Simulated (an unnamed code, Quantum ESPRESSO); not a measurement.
# BeTe(110), 5 layers: simulated STM images, part 4 of 5

Wanted: constant-height and constant-current maps of BeTe(110), 5 layers.

Quantum ESPRESSO 7.5; plane-wave DFT, PBEsol, GBRV ultrasoft pseudopotentials; geometry and cross-check by the unnamed code with PAW datasets.

So far. Step 2 (Relaxation with the unnamed code): The relaxation lowers the energy by 107 meV an atom. Held were the atoms numbered 5 and 6; the forces quoted are those on the free ones. Step 4 (Potential by pp.x): The vacuum is flat to 0.1 meV/Å, so its level is well defined. Inside the slab the curve depends on the local part of the pseudopotentials; only the vacuum level has a meaning of its own.

### Step 8. States from -1 to 0 eV

File ildos2.in:

```
&inputpp
  prefix = 'nscf'
  outdir = './out'
  filplot = 'ildos2.dat'
  plot_num = 10
  emin = -1.2057
  emax = -0.2057
/
```

Run with:

```sh
$ OMP_NUM_THREADS=1 mpirun -n 4 pp.x -in ildos2.in > ildos2.out
```

This step gave:

- decay constant κ of the states from -1 to 0 eV (the density falls as exp(−2κz)): 1.954 Å⁻¹

Window -1 to 0 eV. Table of planar mean of the window's density by height over the top atom:

```tsv
height over the top atom (Å)	planar mean of the window's density (e/Å³)
1.50	5.5e-6
1.70	2.7e-6
1.90	1.3e-6
2.10	6.0e-7
2.30	2.8e-7
2.50	1.3e-7
2.70	6.0e-8
2.90	2.8e-8
3.10	1.3e-8
3.30	5.7e-9
3.50	2.6e-9
3.70	1.2e-9
3.90	6.1e-10
4.10	3.2e-10
4.30	1.4e-10
4.50	1.7e-11
4.70	-4.3e-11
4.90	-3.6e-11
```

Density over a1 and a2. Window -1 to 0 eV about the Fermi level; constant height, 2.5 Å over the top atom.

Ten even steps from '_' (-0.04 × 1e-7 e/Å³) to '@' (6.92 × 1e-7 e/Å³), each cell a mean:
```
__________________________________________________
____......::::::......____________________________
....::--========----::....________________________
::::==++**######**++==::::..____________________..
::--++**##%%@@@@%%**++--::..__________________....
::--++##%%@@@@@@%%##++--::....________________....
::--==**##%%@@%%##**++--::..____________________..
..::--==++**##****==--::....____________________..
......::----------::::....________________________
________............______________________________
__________________________________________________
__________________________________________________
__......::::::::::::....__________________________
..::::--==++++++====--::..______________________..
::--==++##%%%%%%##**==--::..____________________..
::--++**%%@@@@@@%%##++--::..__________________....
::--++**%%@@@@@@%%##++--::....________________....
::--==++####%%####++==--::..____________________..
..::--====++++++====--::..______________________..
__....::::----::::::....__________________________
__________......__________________________________
__________________________________________________
```
Columns: a1 from 0 to 0.96; rows upwards: a2 from 0 to 0.972.

### Step 9. The same in the unnamed code

As a check, the same structure is run in the unnamed code.

Level of this step: plane-wave DFT, PBE, unnamed-code PAW (unnamed code).

File input.yaml:

```yaml
crystal:
  lattice:
    - [5.66, 0.0, 0.0]
    - [0.0, 4.0022243815, 0.0]
    - [0.0, 0.0, 24.004448763]
  atoms:
    - { symbol: Be, position: [0.0682204843, 0.0, 0.3535315214] }
    - { symbol: Te, position: [0.2663292277, 0.5, 0.3270396217] }
    - { symbol: Be, position: [0.4948332128, 0.5, 0.414328037] }
    - { symbol: Te, position: [0.7457293018, 0.0, 0.4168759947] }
    - { symbol: Be, position: [0.0, 0.0, 0.5] }
    - { symbol: Te, position: [0.25, 0.5, 0.5] }
    - { symbol: Be, position: [0.4948332128, 0.5, 0.585671963] }
    - { symbol: Te, position: [0.7457293018, 0.0, 0.5831240053] }
    - { symbol: Be, position: [0.0682204843, 0.0, 0.6464684786] }
    - { symbol: Te, position: [0.2663292277, 0.5, 0.6729603783] }
kpoints:
  mp_grid: { grid: [8, 12, 1] }
hamiltonian:
  xc: pbe
scf:
  occupations: { method: fermi_dirac, width: 0.05 }
  convergence: { dr2_threshold: 1.0e-08 }
output:
  band_densities:
    - { e_range: [-2.0, 0.0] }
    - { e_range: [0.0, 2.0] }
    - { e_range: [-1.0, 0.0] }
  write_potential: true
  write_density: true
  volumetric_format: npy
```

Run with:

```sh
$ dft run input.yaml --threads 4 --pin off --max-ram 8192MiB --backend cpu --events-out ev --progress --plain --runs-dir out
```

Numbers of over 12 decimals in the logs are rounded to 6 here.

What it wrote:

```text
[...]
Crystal: 10 atoms, lattice volume = 543.763 Å³
Basis set: ecut = 420 eV, 10703 PW (Γ)
Bands: 55, of which v1, the nominal top of the filled ones, is band 45 counted from 1 (44 counted from 0)
Symmetry: 4 space group operations
[...]
k-points: 35 of 96 (time reversal used)
[...]
SCF iter   1: F=—  HF=-35366.069716 eV  |F-HF|=—  |Δ(HF+E_count)|=         —  Δρ=7.34e-4  dr2=4.81e-3  ethr=1.77e-3  ⟨swp⟩=13.9  Hψ=11029  notcnv=0  defer=14
[...]
SCF iter   7: F=-35366.071111 eV  HF=-35366.071111 eV  |F-HF|=6.25e-9  |Δ(HF+E_count)|=   9.47e-9  Δρ=1.09e-6  dr2=9.69e-9  ethr=1.11e-11  ⟨swp⟩=10.8  Hψ=7009  notcnv=0
SCF 1 converged in 7 iterations: F = -35366.071111 eV  dr2 = 9.69e-9
[...]
SCF converged after 7 iterations
Free energy (F): -35366.071111 eV
[...]
Internal energy: -35366.071111 eV  (E = F + TS)
E sigma→0 (E₀):  -35366.071111 eV
Fermi energy:    0.658492 eV
[...]
--- Band table (eV; the first three rows and the last of 35) ---
  k-point 0: bands = [... 41 lower, -0.7322, -0.5311, -0.4965, -0.1559, 2.1770, 2.8712, 2.9096, 3.4833, ... 6 higher]
  k-point 1: bands = [... 41 lower, -0.8689, -0.6802, -0.5998, -0.5191, 2.3924, 3.0983, 3.1965, 3.5578, ... 6 higher]
  k-point 2: bands = [... 41 lower, -1.3191, -1.3007, -0.8217, -0.7152, 2.4819, 3.1585, 3.5167, 3.5260, ... 6 higher]
  k-point 34: bands = [... 41 lower, -1.7779, -1.5692, -0.9627, -0.8915, 2.3058, 2.9230, 3.7125, 3.7833, ... 6 higher]
--- Band densities, each state counted as filled ---
  window                                       electrons  max residual (eV)  cut levels
  e_range: [-2, 0]                              5.375000             1.2e-5           0
  e_range: [0, 2]                               2.479167             4.7e-4           0
  e_range: [-1, 0]                              0.062500             4.0e-6           0
```

Run time: 29 s. Hardware: 4 threads; peak memory 1.6 GiB.

Read from the output:

| Item | Value |
| --- | --- |
| free energy | -35366.0711 eV |
| Fermi energy | 0.6585 eV |
| corrugation, -2 to 0 eV, current set at 3.5 Å | 1.347 Å |
| apparent barrier height (κ/0.512)², -2 to 0 eV | 6.979 eV |
| corrugation, 0 to 2 eV, current set at 2.5 Å | 1.321 Å |
| decay constant κ of the states from 0 to 2 eV (the density falls as exp(−2κz)) | 1.078 Å⁻¹ |
| apparent barrier height (κ/0.512)², 0 to 2 eV | 4.426 eV |
| decay constant κ of the states from -1 to 0 eV (the density falls as exp(−2κz)) | 1.969 Å⁻¹ |
| apparent barrier height (κ/0.512)², -1 to 0 eV | 14.78 eV |

Tip height over the top atom over a1 and a2. Window -2 to 0 eV about the Fermi level; constant current, set by the mean density at 3.5 Å.

Ten even steps from '0' (2.55 Å) to '9' (3.89 Å), each cell a mean:
```
233455666666666655433210000011
234455666777766655443210000011
334556677777777665543211000112
345566777777777666543221000122
445667778888877766554321111123
455677888888888776654322111223
556777888888888877654432112234
566778889999988877665432222234
566788899999998887665433222334
567788999999999887765433222344
667888999999999887765443222345
667889999999999888765543222345
667889999999999888766543223345
667889999999999888766543223345
667889999999999888765543222345
667888999999999887765443222345
567788999999999887765433222344
566788899999998887665433222334
566778889999988877665432222234
556777888888888877654432112234
455677888888888776654322111223
445667778888877766554321111123
345566777777777666543221000122
334556677777777665543211000112
234455666777766655443210000011
233455666666666655433210000011
223445566666666655433210000011
```
Columns: a1 from 0 to 0.975; rows upwards: a2 from 0 to 0.963.

Tip height over the top atom over a1 and a2. Window 0 to 2 eV about the Fermi level; constant current, set by the mean density at 2.5 Å.

Values in Å, 12 rows by 16 columns, each cell a mean:
```
2.88 2.85 2.79 2.71 2.59 2.45 2.28 2.14 2.09 2.18 2.35 2.51 2.65 2.76 2.83 2.87
2.81 2.79 2.74 2.67 2.58 2.47 2.33 2.18 2.09 2.15 2.30 2.45 2.60 2.70 2.78 2.81
2.69 2.67 2.64 2.61 2.57 2.50 2.38 2.24 2.09 2.08 2.20 2.35 2.49 2.59 2.66 2.69
2.49 2.48 2.51 2.54 2.56 2.53 2.44 2.29 2.09 1.99 2.07 2.21 2.34 2.43 2.49 2.50
2.14 2.18 2.34 2.48 2.56 2.56 2.49 2.34 2.09 1.88 1.90 2.03 2.15 2.22 2.24 2.19
1.69 1.89 2.24 2.45 2.56 2.58 2.51 2.36 2.09 1.82 1.79 1.92 2.03 2.07 2.03 1.89
1.87 2.00 2.27 2.46 2.56 2.57 2.50 2.35 2.09 1.84 1.83 1.95 2.07 2.12 2.10 2.00
2.31 2.33 2.41 2.50 2.56 2.55 2.47 2.32 2.09 1.93 1.97 2.11 2.23 2.32 2.35 2.34
2.60 2.58 2.57 2.57 2.56 2.52 2.42 2.27 2.09 2.03 2.14 2.28 2.42 2.51 2.58 2.60
2.76 2.73 2.69 2.64 2.57 2.49 2.36 2.21 2.09 2.11 2.25 2.40 2.55 2.65 2.72 2.75
2.85 2.82 2.77 2.69 2.58 2.46 2.30 2.16 2.09 2.17 2.33 2.48 2.63 2.73 2.81 2.84
2.89 2.86 2.80 2.71 2.59 2.45 2.27 2.13 2.09 2.19 2.36 2.52 2.66 2.77 2.85 2.88
```
Columns: a1 from 0 to 0.975; rows upwards: a2 from 0 to 0.963.

### Step 10. Self-consistent run, with mixing_mode = TF, mixing_beta = 0.1 and electron_maxstep = 80

How much does a setting matter? One run is repeated with a change.

Level of this step: plane-wave DFT, PBEsol, GBRV ultrasoft pseudopotentials (Quantum ESPRESSO 7.5).

File scf.w0.in:

```
&control
  prefix = 'scf.w0'
  outdir = './out'
  pseudo_dir = './pseudo'
  calculation = 'scf'
  tprnfor = .true.
/
&system
  ibrav = 0
  nat = 10
  ntyp = 2
  ecutwfc = 40
  ecutrho = 200
  occupations = 'smearing'
  smearing = 'gaussian'
  degauss = 0.01
/
&electrons
  conv_thr = 1e-07
  mixing_beta = 0.1
  electron_maxstep = 80
  mixing_mode = 'TF'
/
ATOMIC_SPECIES
  Be  9.0122  be_pbesol_v1.4.uspp.F.UPF
  Te  127.6000  te_pbesol_v1.uspp.F.UPF
CELL_PARAMETERS angstrom
  5.66000000000000 0.00000000000000 0.00000000000000
  0.00000000000000 4.00222438150000 0.00000000000000
  0.00000000000000 0.00000000000000 24.00444876300000
ATOMIC_POSITIONS crystal
  Be  0.068220484343 -0.000000000000 0.353531521400
  Te  0.266329227729 0.500000000000 0.327039621704
  Be  0.494833212809 0.500000000000 0.414328036960
  Te  0.745729301833 -0.000000000000 0.416875994726
  Be  0.000000000000 0.000000000000 0.500000000000
  Te  0.250000000000 0.500000000000 0.500000000000
  Be  0.494833212809 0.500000000000 0.585671963040
  Te  0.745729301833 -0.000000000000 0.583124005274
  Be  0.068220484343 0.000000000000 0.646468478600
  Te  0.266329227729 0.500000000000 0.672960378296
K_POINTS automatic
  4 6 1 0 0 0
```

Run with:

```sh
$ OMP_NUM_THREADS=1 mpirun -n 4 pw.x -nk 2 -in scf.w0.in > scf.w0.out
```

What it wrote:

```text
[banner, memory and clock lines left out]
Program PWSCF v.7.5 starts
[citation notice left out]

[...]
Message from routine setup:
[...]
bravais-lattice index     =            0
     lattice parameter (alat)  =      10.6958  a.u.
     unit-cell volume          =    3669.4942 (a.u.)^3
     number of atoms/cell      =           10
     number of atomic types    =            2
     number of electrons       =        50.00
     number of Kohn-Sham states=           30
     kinetic-energy cutoff     =      40.0000  Ry
     charge density cutoff     =     200.0000  Ry
     scf convergence threshold =      1.0E-07
     mixing beta               =       0.1000
     number of iterations used =            8  TF        mixing
     Exchange-correlation= SLA  PW   PSX  PSC
                           (   1   4  10   8   0   0   0)

[...]
PseudoPot. # 1 for Be read from file:
     ./pseudo/be_pbesol_v1.4.uspp.F.UPF
     Pseudo is Ultrasoft, Zval =  4.0
     Generated by new atomic code, or converted to UPF format
     Using radial grid of  769 points,  6 beta functions with:
                l(1) =   0
                l(2) =   0
                l(3) =   0
                l(4) =   1
                l(5) =   1
                l(6) =   2
     Q(r) pseudized with 10 coefficients,  rinner =    1.000   1.000   1.000
                                                       1.000   1.000

     PseudoPot. # 2 for Te read from file:
     ./pseudo/te_pbesol_v1.uspp.F.UPF
     Pseudo is Ultrasoft + core correction, Zval =  6.0
     Generated by new atomic code, or converted to UPF format
     Using radial grid of  891 points,  5 beta functions with:
                l(1) =   0
                l(2) =   0
                l(3) =   1
                l(4) =   1
                l(5) =   2
     Q(r) pseudized with  6 coefficients,  rinner =    1.800   1.800   1.800
                                                       1.800   1.800

     atomic species   valence    mass     pseudopotential
     Be                4.00     9.01220     Be( 1.00)
     Te                6.00   127.60000     Te( 1.00)

      4 Sym. Ops. (no inversion) found

[...]
number of k points=    12  Gaussian smearing, width (Ry)=  0.0100
[...]
Dense  grid:   175187 G-vectors     FFT dimensions: (  50,  36, 216)

     Smooth grid:   125507 G-vectors     FFT dimensions: (  45,  32, 192)

     Initial potential from superposition of free atoms

     starting charge      49.9982, renormalised to      50.0000

     negative rho (up, down):  1.971E-04 0.000E+00
     Starting wfcs are   45 randomized atomic wfcs

     Self-consistent Calculation

     iteration #  1     ecut=    40.00 Ry     beta= 0.10
     Davidson diagonalization with overlap
     ethr =  1.00E-02,  avg # of iterations =  2.2

     Threshold (ethr) on eigenvalues was too large:
     Diagonalizing with lowered threshold

     Davidson diagonalization with overlap
     ethr =  2.82E-04,  avg # of iterations =  4.4

     negative rho (up, down):  1.666E-04 0.000E+00

     total energy              =    -272.85631611 Ry
     estimated scf accuracy    <       0.16008934 Ry

     iteration #  2     ecut=    40.00 Ry     beta= 0.10
[...]
negative rho (up, down):  9.890E-05 0.000E+00

[...]
total energy              =    -272.80322700 Ry
     estimated scf accuracy    <       0.14396508 Ry

     iteration #  3     ecut=    40.00 Ry     beta= 0.10
[...]
negative rho (up, down):  8.293E-05 0.000E+00

[...]
total energy              =    -272.81754305 Ry
     estimated scf accuracy    <       0.01084727 Ry

     iteration #  4     ecut=    40.00 Ry     beta= 0.10
[...]
negative rho (up, down):  5.900E-05 0.000E+00

[...]
total energy              =    -272.81815459 Ry
     estimated scf accuracy    <       0.00981396 Ry

     iteration #  5     ecut=    40.00 Ry     beta= 0.10
[...]
negative rho (up, down):  1.379E-05 0.000E+00

[...]
total energy              =    -272.81730029 Ry
     estimated scf accuracy    <       0.00859982 Ry

     iteration #  6     ecut=    40.00 Ry     beta= 0.10
[...]
negative rho (up, down):  1.111E-05 0.000E+00

[...]
total energy              =    -272.81832273 Ry
     estimated scf accuracy    <       0.00516896 Ry

[...]
iteration # 38     ecut=    40.00 Ry     beta= 0.10
[...]
negative rho (up, down):  5.302E-04 0.000E+00

[...]
total energy              =    -272.81781512 Ry
     estimated scf accuracy    <       0.00000042 Ry

     iteration # 39     ecut=    40.00 Ry     beta= 0.10
[...]
negative rho (up, down):  2.535E-04 0.000E+00

[...]
total energy              =    -272.81781663 Ry
     estimated scf accuracy    <       0.00000034 Ry

     iteration # 40     ecut=    40.00 Ry     beta= 0.10
[...]
negative rho (up, down):  1.771E-04 0.000E+00

[...]
total energy              =    -272.81781763 Ry
     estimated scf accuracy    <       0.00000014 Ry

     iteration # 41     ecut=    40.00 Ry     beta= 0.10
[...]
negative rho (up, down):  1.699E-04 0.000E+00

[...]
End of self-consistent calculation

          k = 0.0000 0.0000 0.0000 ( 15689 PWs)   bands (ev):

  -100.5734-100.5734-100.3580-100.3580-100.3491 -12.9123 -12.3288 -11.6340
   -11.2922 -11.2708  -5.7548  -5.1182  -4.6826  -4.5241  -3.6315  -3.4931
    -3.3048  -2.9452  -2.7985  -2.4360  -2.0598  -1.5971  -1.4011  -1.3599
    -1.0211   1.1842   1.9062   1.9647   2.5945   2.6089

          k = 0.0000 0.2357 0.0000 ( 15663 PWs)   bands (ev):

  -100.5734-100.5734-100.3580-100.3580-100.3491 -12.7473 -12.1849 -11.5275
   -11.2334 -11.2162  -5.6027  -5.0575  -4.6663  -4.4168  -4.1099  -3.6069
    -3.5430  -3.3894  -2.9885  -2.8038  -2.6088  -2.1932  -2.1751  -1.6887
    -1.5776   1.5540   2.2491   2.5973   2.6313   2.7778

[...]
the Fermi energy is    -0.3678 ev

!    total energy              =    -272.81781815 Ry
     estimated scf accuracy    <       0.00000006 Ry
     smearing contrib. (-TS)   =      -0.00000000 Ry
     internal energy E=F+TS    =    -272.81781815 Ry

     The total energy is F=E-TS. E is the sum of the following terms:
     one-electron contribution =   -1118.29429377 Ry
     hartree contribution      =     543.44055556 Ry
     xc contribution           =     -96.17166604 Ry
     ewald contribution        =     398.20758610 Ry

     convergence has been achieved in  41 iterations

     negative rho (up, down):  1.699E-04 0.000E+00

     Forces acting on atoms (cartesian axes, Ry/au):

     atom    1 type  1   force =     0.00101324    0.00000000    0.00210881
     atom    2 type  2   force =     0.00042331    0.00000000    0.00468313
     atom    3 type  1   force =    -0.00078327    0.00000000    0.00035734
     atom    4 type  2   force =    -0.00085988    0.00000000    0.00165529
     atom    5 type  1   force =    -0.00271200    0.00000000    0.00000000
     atom    6 type  2   force =     0.00312519    0.00000000    0.00000000
     atom    7 type  1   force =    -0.00078327    0.00000000   -0.00035734
     atom    8 type  2   force =    -0.00085988    0.00000000   -0.00165529
     atom    9 type  1   force =     0.00101324    0.00000000   -0.00210881
     atom   10 type  2   force =     0.00042331    0.00000000   -0.00468313

     Total force =     0.008985     Total SCF correction =     0.000369

[...]
```

Beside the run it was changed from:

```tsv
quantity	this run	unchanged run	difference
free energy (eV)	-3711.876	-3711.876	0
SCF iterations	41	14
```

The free energy moves by +0 meV an atom.

(Continued in part 5 of 5.)

[Logs are printed without paths, hosts, clocks, repeated set-up lines and the standing remarks that a program may print on its own settings, such as how far it seeks lower states.]

[Hosts, paths, dates, database ids (printed as entryN), source tags and the programs' standing remarks are cut or masked in the printed files.]

[Maps of the electrostatic potential energy from the unnamed code leave out the sawtooth potential of an applied field or a dipole correction, so their vacuum need not be flat; planar profiles and work functions include it.]
